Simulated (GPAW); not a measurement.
# SnS (puckered monolayer (GeS type)): G0W0 with GPAW, start to end, part 2 of 2

Wanted: ground state, empty states, screening and self-energy for SnS (puckered monolayer (GeS type)).

GPAW 26.7.0; LDA and many-body steps on it, plane waves. Known limits of the many-body steps: not at the basis limit; no spin-orbit coupling.

So far. Step 3 (Ground state): The gap is indirect, with the least direct gap 0.06 eV higher. Step 4 (Empty states on the mesh, 6×6×1 mesh, 358 bands): On this mesh the gap is 1.228 eV. The earlier step found 1.167 eV, so this mesh misses an edge.

**5. Screening and self-energy, 6×6×1 mesh, 161 bands, screening to 48 eV**

Now the one-shot GW correction: screening in the RPA, then the self-energy of the levels asked for.

This step: G0W0 on LDA, plane waves, PAW.

File run.py:

```python
import json
import numpy as np
from gpaw.mpi import world
from gpaw.response.g0w0 import G0W0

gw = G0W0('full.gpw',
    filename='gw',
    kpts=[0],
    bands=(18, 22),
    ecut=48,
    nbands=161,
    truncation='2D',
    integrate_gamma='sphere',
    q0_correction=True,
    frequencies={'type': 'nonlinear', 'domega0': 0.15, 'omega2': 15.0},
    eta=0.1,
    nblocksmax=True)
gw.calculate()
res = {mode: {k: v for k, v in r.items() if k != 'sigma_eskwn'}
       for mode, r in gw.all_results.items()}

if world.rank == 0:
    with open('result.json', 'w') as f:
        json.dump(res, f, default=lambda x: x.tolist())
```

The run is started by

```sh
> mpirun -n 4 gpaw python run.py
```

Numbers of over 12 decimals in the logs are rounded to 6 here.

What it wrote:

```text
Using integrator: PointIntegrator
NonLinearFrequencyDescriptor(from 0.000 to 64.950 eV, 156 points)
Nonperiodic BCs:  [False False  True]
Using integrator: PointIntegrator
NonLinearFrequencyDescriptor(from 0.000 to 64.950 eV, 156 points)
Nonperiodic BCs:  [False False  True]
Applying analytical 2D correction to W:
    Evaluating Gamma point contribution to W on a 19x19x1 grid
  ___  _ _ _
 |   || | | |
 | | || | | |
 |__ ||_____|
 |___|

BZ k-points: Symmetries present (total): 2

  [... matrices ...]
36 k-points: 6 x 6 x 1 Monkhorst-Pack grid + [1/12,1/12,0.000000]
16 k-points in the irreducible part of the Brillouin zone
       k-points in crystal coordinates                weights
   0:     0.00000000    0.00000000    0.00000000          1/36
   1:     0.00000000    0.16666667    0.00000000          2/36
   2:     0.00000000    0.33333333    0.00000000          2/36
   3:     0.00000000    0.50000000    0.00000000          1/36
   4:     0.16666667    0.00000000    0.00000000          2/36
   5:     0.16666667    0.16666667    0.00000000          4/36
   6:     0.16666667    0.33333333    0.00000000          4/36
   7:     0.16666667    0.50000000    0.00000000          2/36
   8:     0.33333333    0.00000000    0.00000000          2/36
   9:     0.33333333    0.16666667    0.00000000          4/36
          ...
  15:     0.50000000    0.50000000    0.00000000          1/36

Distributing spins, k-points and bands (1 x 1 x 4) over 1 process
Number of blocks: 4

Quasi particle states:
k-points (IBZ indices): [0]
Band range: (18, 22)
  [... matrices ...]
Computational parameters:
Plane wave cut-off: 48 eV
Number of bands: 161
Coulomb cutoff: 2D
Broadening: 0.1 eV

fxc modes: GW
Kernel: RPA
Using full-frequency real axis integration
Summing all q:

Calculating screened Coulomb potential
2D Coulomb truncation
NonLinearFrequencyDescriptor(from 0.000 to 64.950 eV, 156 points)
Removing empty qpoint cache files...

Calculating chi0 body with:
    Ground state adapter containing:
    Number of spins: 1
    Number of kpoints: 36
    Number of irreducible kpoints: 16
    Number of completely occupied states: 20
    Number of partially occupied states: 20
    Occupied states memory: 8.544921875 M / cpu

    Linear response parametrization:
    q_c: [1.3877787807814457e-17, 1.3877787807814457e-17, 0.0]
    Number of frequency points: 156
    Planewave cutoff: 48.0
    Number of bands: 161
    Number of planewaves: 155
    Broadening (eta): 0.1
    comm.size: 4
    kncomm.size: 1
    blockcomm.size: 4

    Memory estimate of potentially large arrays:
        chi0_wGG: 14.297104 M / cpu
Integrating chi0 body.

Symmetries of q_c:
    Direct symmetries (Uq -> q): 2
    Indirect symmetries (TUq -> q): 2
In total 4 allowed symmetries.

  [... matrices ...]
16 groups of equivalent kpoints. 55.555556% reduction.

Integral kind: spectral function
Integrating chi0 head and wings.

Symmetries of q_c:
    Direct symmetries (Uq -> q): 2
    Indirect symmetries (TUq -> q): 2
In total 4 allowed symmetries.

  [... matrices ...]
16 groups of equivalent kpoints. 55.555556% reduction.

Integral kind: spectral function wings

Calculating chi0 body with:
    Ground state adapter containing:
    Number of spins: 1
    Number of kpoints: 36
    Number of irreducible kpoints: 16
    Number of completely occupied states: 20
    Number of partially occupied states: 20
[... the further q-points ...]

Results:
f:      Occupation numbers
eps:     KS-eigenvalues [eV]
vxc:     KS vxc [eV]
exx:     Exact exchange [eV]
sigma:   Self-energies [eV]
dsigma:  Self-energy derivatives
Z:       Renormalization factors
qp:      QP-energies [eV]

k-point 0 (0): (0.000, 0.000, 0.000)                GW
band       f     eps     vxc     exx   sigma  dsigma       Z      qp
                                                                   GW
  18   1.000  -2.031 -14.799 -17.404   2.462  -0.433   0.698  -2.131
  19   1.000  -0.074 -15.468 -17.142   1.631  -0.376   0.727  -0.105
  20   0.000   1.155  -9.543  -5.788  -2.726  -0.321   0.757   1.934
  21   0.000   3.475 -10.316  -5.781  -3.545  -0.333   0.750   4.218
```

Elapsed: 2.5 min, on 4 MPI ranks of Arm Neoverse V1, shared host; peak memory 1.9 GiB; 10 min of CPU time.

This step gave:

- G0W0 gap on the points computed: 2.039 eV
- least direct G0W0 gap on the computed points: 2.039 eV
- Z at the valence top: 0.7267
- Z at the conduction bottom: 0.7571
- starting gap on the mesh: 1.228 eV
- k of the valence top: 0, 0, 0
- k of the conduction bottom: 0, 0, 0

The gap on the mesh goes from 1.23 eV to 2.04 eV, a correction of +0.81 eV. The start differs from the 1.17 eV found before because the two sample other k points.

Limits: finite bands, cutoff and mesh; no spin-orbit coupling. v1 is the top filled band, c1 the lowest empty one. The levels before and after the correction (eV, zero at the valence-band top of each column):

```tsv
	conduction bottom	valence top
Kohn-Sham	1.23	0.00
G0W0	2.04	0.00
```

```tsv
	level	energy (eV)
Kohn-Sham	Γ v2	-1.958
Kohn-Sham	Γ v1	0.000
Kohn-Sham	Γ c1	1.228
Kohn-Sham	Γ c2	3.549
G0W0	Γ v2	-2.026
G0W0	Γ v1	0.000
G0W0	Γ c1	2.039
G0W0	Γ c2	4.323
```

**6. Where the time went**

Times are wall times on 4 MPI ranks of Arm Neoverse V1, shared host, good to a factor of about two.

```tsv
step	time	share	memory (GiB)
relaxation	5.5 min	37 %	1.3
ground state	17 s	2 %	0.82
empty states on the mesh	6.8 min	45 %	8.0
screening and self-energy	2.5 min	17 %	1.9
```

**7. What came out**

| Item | Value |
| --- | --- |
| LDA gap | 1.17 eV, indirect |
| G0W0 gap on the mesh | 2.04 eV |
| G0W0 gap over the zone (rigid shift) | 1.98 eV |
| GW settings | 6×6×1 mesh, 161 bands, screening to 48 eV, full frequency, Hilbert transform |
| known limits | not at the basis limit; no spin-orbit coupling |

In words: G0W0 moves the gap on the mesh from 1.23 eV to 2.04 eV (+0.81 eV), with Z of 0.73 and 0.76 at the edges. The mesh misses the band edges by 0.06 eV in all; a rigid shift gives 1.98 eV for the zone. Only 1 of the mesh's irreducible points was corrected, so a valley elsewhere could overtake. Against experiment, by G0W0@LDA: the direct gap of 2.04 eV lies +0.09 eV from the measured 1.95 eV (exciton, 300 K, on SiO2, 2022). An exciton line or allowed optical edge lies below the quasiparticle gap by the binding energy; a forbidden edge can push the onset above it. The computed sheet is free-standing; a substrate or cover screens it further and lowers both gap and binding, while the exciton line moves little. The calculation has static nuclei and no excitons; a measured gap holds zero-point and thermal motion, which mostly lowers it. Bands and cutoff are finite, so the gap is not at the basis limit. The miss can reach some tenths of an eV and take either sign; the mesh is an error of its own. These stock PAW sets were not made for GW. In the G0W0 run levels were corrected at 1 k point alone, so a gap called «on the mesh» is the least over those, and an edge elsewhere would be missed. A denser mesh or path gives a starting gap of 1.17 eV: the GW mesh misses a band edge, so its gaps are not the fundamental one. The many-body steps are scalar-relativistic: spin-orbit coupling is not in them.

[Paths, hosts, dates, memory and timing lines, banners, echoed tables and standing remarks are left out of the program output.]

[Logs are printed without paths, hosts, clocks, repeated set-up lines and the standing remarks that a program may print on its own settings, such as how far it seeks lower states.]

[Runs of the session that timed out or met a known fault of the program may be left out.]

[Hosts, paths, dates, database ids (printed as entryN), source tags and the programs' standing remarks are cut or masked in the printed files.]
